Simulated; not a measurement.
# How many bands does the GW gap of InTe (GaSe-type monolayer) need?, part 2 of 2

How do accuracy and time trade against each other in G0W0 on InTe (GaSe-type monolayer)?

G0W0 on PBE, plane waves, PAW; PAW set soft_1. Known limits of the many-body steps: not at the basis limit; coarse mesh for a sheet; no spin-orbit coupling.

So far. Step 5 (2760 empty bands, screening to 165 eV): Against the run with 6×6×1 mesh, 1502 empty bands, screening to 110 eV, PAW set soft_1 files, the gap moves by −0.04 eV.

## (6) Changing the k mesh: 3×3×1 mesh, 698 empty bands, screening to 66 eV, PAW set soft_1 files

A second mesh at equal bands and cutoff isolates the sampling error. Bands and cutoff differ from the step before, so it is read against an earlier run that matches them.

input.yaml

```yaml
crystal:
  lattice:
    - [4.387624837, 0.0, 0.0]
    - [-2.1938124185, 3.7997945711, 0.0]
    - [0.0, 0.0, 34.4]
  atoms:
    - { symbol: In, position: [0.3333333333, 0.6666666667, 0.541019175] }
    - { symbol: In, position: [0.3333333333, 0.6666666667, 0.458980825] }
    - { symbol: Te, position: [0.6666666667, 0.3333333333, 0.5811509053] }
    - { symbol: Te, position: [0.6666666667, 0.3333333333, 0.4188490947] }
  periodic: [true, true, false]
kpoints:
  mp_grid: { grid: [3, 3, 1] }
hamiltonian:
  xc: pbe
  pseudopotentials: { kind: paw, paw: { folder: soft_1 } }
scf:
  occupations: { method: fixed }
gw:
  n_empty_bands: 698
  ecut_chi: 66.0
  qp_bands: [v2, c2]
  qp_kpoints: band_edges
  screening: { model: contour_deformation }
```

On the command line:

```console
dft run input.yaml --threads 3 --pin off --max-ram 92160MiB --backend cuda --events-out ev --progress --plain --runs-dir out --devices 1 --max-vram 13GiB
```

Numbers of over 12 decimals in the logs are rounded to 6 here.

The log of the run:

```text
GPUs: using 1 of 1 available (devices: 1).
[...]
GPU FFT provider: cuFFT
GPU libraries: cuBLAS 13.8.2, cuFFT 12.4.0, cuSOLVER 12.3.4
Crystal: 4 atoms, lattice volume = 573.519 Å³
Basis set: ecut = 420 eV, 11293 PW (Γ)
Bands: 35, of which v1, the nominal top of the filled ones, is band 29 counted from 1 (28 counted from 0)
Symmetry: 12 space group operations
[...]
k-points: 3 of 9 (time reversal used)
[...]
0    30     -4.0165    -9.5204    -3.2053   -12.9556  0.7342    -3.7848    -3.7865  root
     0    31     -3.1423    -7.7927    -3.7966   -11.8931  0.7289    -2.8325    -2.8384  root
     1    28     -6.3874   -15.8298     1.8606   -13.5330  0.6975    -6.8336    -6.8236  root
     1    29     -5.8411   -14.1607     1.2159   -12.5937  0.7140    -6.1973    -6.1922  root
     1    30     -3.4689    -9.5285    -3.2857   -13.0707  0.7298    -3.2101    -3.2124  root
     1    31     -3.2229    -6.6115    -3.4293   -10.1613  0.7374    -3.1018    -3.1023  root
[key lines of the parts left out:]
SCF converged after 9 iterations
Free energy (F): -25156.963551 eV
Fermi energy:    -5.394621 eV
```

It took 23 s on 1 × NVIDIA H100 80GB HBM3 (shared by 6 runs) with 3 threads of AMD EPYC 7R13 (Zen 3), shared host; peak memory 1.9 GiB; 24 s of CPU time.

This step gave:

* bands summed: 727
* plane waves in the screening matrix: 651
* G0W0 gap on the mesh: 1.869 eV
* k of the valence top: 0, 0, 0
* k of the conduction bottom: 0, 0, 0
* starting gap on the mesh: 1.378 eV
* least direct G0W0 gap on the computed points: 1.869 eV

Against the run with 6×6×1 mesh, 698 empty bands, screening to 66 eV, PAW set soft_1 files, the gap moves by −0.51 eV, while the start moved by +0.02 eV. A band edge is found at another k point on this mesh.

## (7) Changing the k mesh: 9×9×1 mesh, 698 empty bands, screening to 66 eV, PAW set soft_1 files

input.yaml, as its differences from that of step 6:

```diff
@@ -12,3 +12,3 @@
 kpoints:
-  mp_grid: { grid: [3, 3, 1] }
+  mp_grid: { grid: [9, 9, 1] }
 hamiltonian:
```

The log of the run:

```text
GPUs: using 1 of 1 available (devices: 1).
[...]
GPU FFT provider: cuFFT
GPU libraries: cuBLAS 13.8.2, cuFFT 12.4.0, cuSOLVER 12.3.4
Crystal: 4 atoms, lattice volume = 573.519 Å³
Basis set: ecut = 420 eV, 11293 PW (Γ)
Bands: 35, of which v1, the nominal top of the filled ones, is band 29 counted from 1 (28 counted from 0)
Symmetry: 12 space group operations
[...]
k-points: 12 of 81 (time reversal used)
[...]
1    31     -2.7077    -8.2725    -3.3724   -12.1246  0.7597    -2.2202    -2.2280  root
[...]
11    28     -6.7034   -13.9518     1.2501   -12.0320  0.7309    -7.3891    -7.3731  root
    11    29     -6.5256   -15.1574     1.7418   -12.7851  0.7063    -7.1757    -7.1561  root
    11    30     -3.1293    -9.7468    -3.2265   -13.5309  0.7500    -2.5631    -2.5718  root
    11    31     -3.0694    -6.1371    -3.0480    -9.4209  0.7641    -2.8322    -2.8336  root
[key lines of the parts left out:]
SCF converged after 9 iterations
Free energy (F): -25157.298637 eV
Fermi energy:    -5.407595 eV
```

Elapsed: 2.9 min, on 1 × NVIDIA H100 80GB HBM3 (shared by 6 runs) with 3 threads; peak memory 4 GiB; 4.8 min of CPU time.

Numbers from this step:

```
bands summed                                 : 727
plane waves in the screening matrix          : 651
G0W0 gap on the mesh                         : 2.413 eV
k of the valence top                         : 0, 0.1111, 0
k of the conduction bottom                   : 0, 0, 0
starting gap on the mesh                     : 1.327 eV
least direct G0W0 gap on the computed points : 2.467 eV
```

Against the run with 3×3×1 mesh, 698 empty bands, screening to 66 eV, PAW set soft_1 files, the gap moves by +0.54 eV, while the start moved by −0.05 eV. A band edge is found at another k point on this mesh.

## (8) Side by side

Times are wall times on 1 × NVIDIA H100 80GB HBM3 (shared by 6 runs) with 3 threads of AMD EPYC 7R13 (Zen 3), shared host, good to a factor of about two.

| mesh | files | frequency | bands summed | cutoff (eV) | start (eV) | G0W0 (eV) | time | host memory (GiB) |
| --- | --- | --- | --- | --- | --- | --- | --- | --- |
| 6×6×1 | PAW set soft_1 | contour deformation | 275 | 33 | 1.356 | 2.387 | 23 s | 1.6 |
| 6×6×1 | PAW set soft_1 | contour deformation | 727 | 66 | 1.356 | 2.381 | 50 s | 2.8 |
| 6×6×1 | PAW set soft_1 | contour deformation | 1531 | 110 | 1.356 | 2.360 | 91 s | 6.1 |
| 6×6×1 | PAW set soft_1 | contour deformation | 2789 | 165 | 1.356 | 2.319 | 6.3 min | 14 |
| 3×3×1 | PAW set soft_1 | contour deformation | 727 | 66 | 1.378 | 1.869 | 23 s | 1.9 |
| 9×9×1 | PAW set soft_1 | contour deformation | 727 | 66 | 1.327 | 2.413 | 2.9 min | 4.0 |

The parts of the quasiparticle energy at the two band edges (eV; QP = start + Σx + Σc − Vxc):

| run | edge | start | Σx | Σc | Vxc | Z | QP |
| --- | --- | --- | --- | --- | --- | --- | --- |
| 275 bands | valence top | -5.43 | -14.30 | 1.31 | -12.73 | 0.74 | -5.70 |
| 275 bands | conduction bottom | -4.08 | -9.75 | -2.47 | -12.99 | 0.76 | -3.31 |
| 727 bands | valence top | -5.43 | -14.30 | 1.00 | -12.73 | 0.74 | -6.01 |
| 727 bands | conduction bottom | -4.08 | -9.75 | -2.79 | -12.99 | 0.76 | -3.63 |
| 1531 bands | valence top | -5.43 | -14.30 | 0.83 | -12.73 | 0.73 | -6.18 |
| 1531 bands | conduction bottom | -4.08 | -9.75 | -2.98 | -12.99 | 0.76 | -3.82 |
| 2789 bands | valence top | -5.43 | -14.30 | 0.74 | -12.73 | 0.73 | -6.27 |
| 2789 bands | conduction bottom | -4.08 | -9.75 | -3.11 | -12.99 | 0.76 | -3.95 |

## (9) Results

* 275 bands, 33 eV: 2.387 eV
* 727 bands, 66 eV: 2.381 eV
* 1531 bands, 110 eV: 2.360 eV
* 2789 bands, 165 eV: 2.319 eV
* estimated limit in bands and cutoff: 2.27 eV
* mesh and start: 6×6×1, PBE

**Reading.** A line in one over the bands through the two highest rungs gives 2.27 eV, −0.05 eV from the top rung; the pair below gives 2.34 eV, so the estimate is still falling. The rungs stand 0.12 eV (275 bands), 0.11 eV (727 bands), 0.09 eV (1531 bands) and 0.05 eV (2789 bands) from it. From 275 to 2789 bands the gap moves by −0.07 eV while the time grows 17-fold. Σc changes by −0.57 eV at the valence top and −0.64 eV at the conduction bottom, so the levels themselves move more than the gap between them. On the 3×3×1 mesh in place of 6×6×1 the gap differs by −0.51 eV, of which +0.02 eV is already in the start. On the 9×9×1 mesh in place of 6×6×1 the gap differs by +0.03 eV, of which −0.03 eV is already in the start. The 6×6×1 mesh misses a band edge: over a band path and its finer mesh (run apart) the PBE gap is 1.33 eV, so the G0W0 gap over the zone may lie about 0.03 eV below its value on the mesh. The mesh in the plane is coarse for a sheet; gap and any exciton binding can still move on denser ones. The many-body steps are scalar-relativistic: spin-orbit coupling is not in them.

[Paths, hosts, dates, memory and timing lines, banners, echoed tables and standing remarks are left out of the program output.]

[Logs are printed without paths, hosts, clocks, repeated set-up lines and the standing remarks that a program may print on its own settings, such as how far it seeks lower states.]

[Runs of the session that timed out or met a known fault of the program may be left out.]

[Cells called generated may have been cut or substituted from an entry of the Crystallography Open Database or the Materials Project.]

[Hosts, paths, dates, database ids (printed as entryN), source tags and the programs' standing remarks are cut or masked in the printed files.]
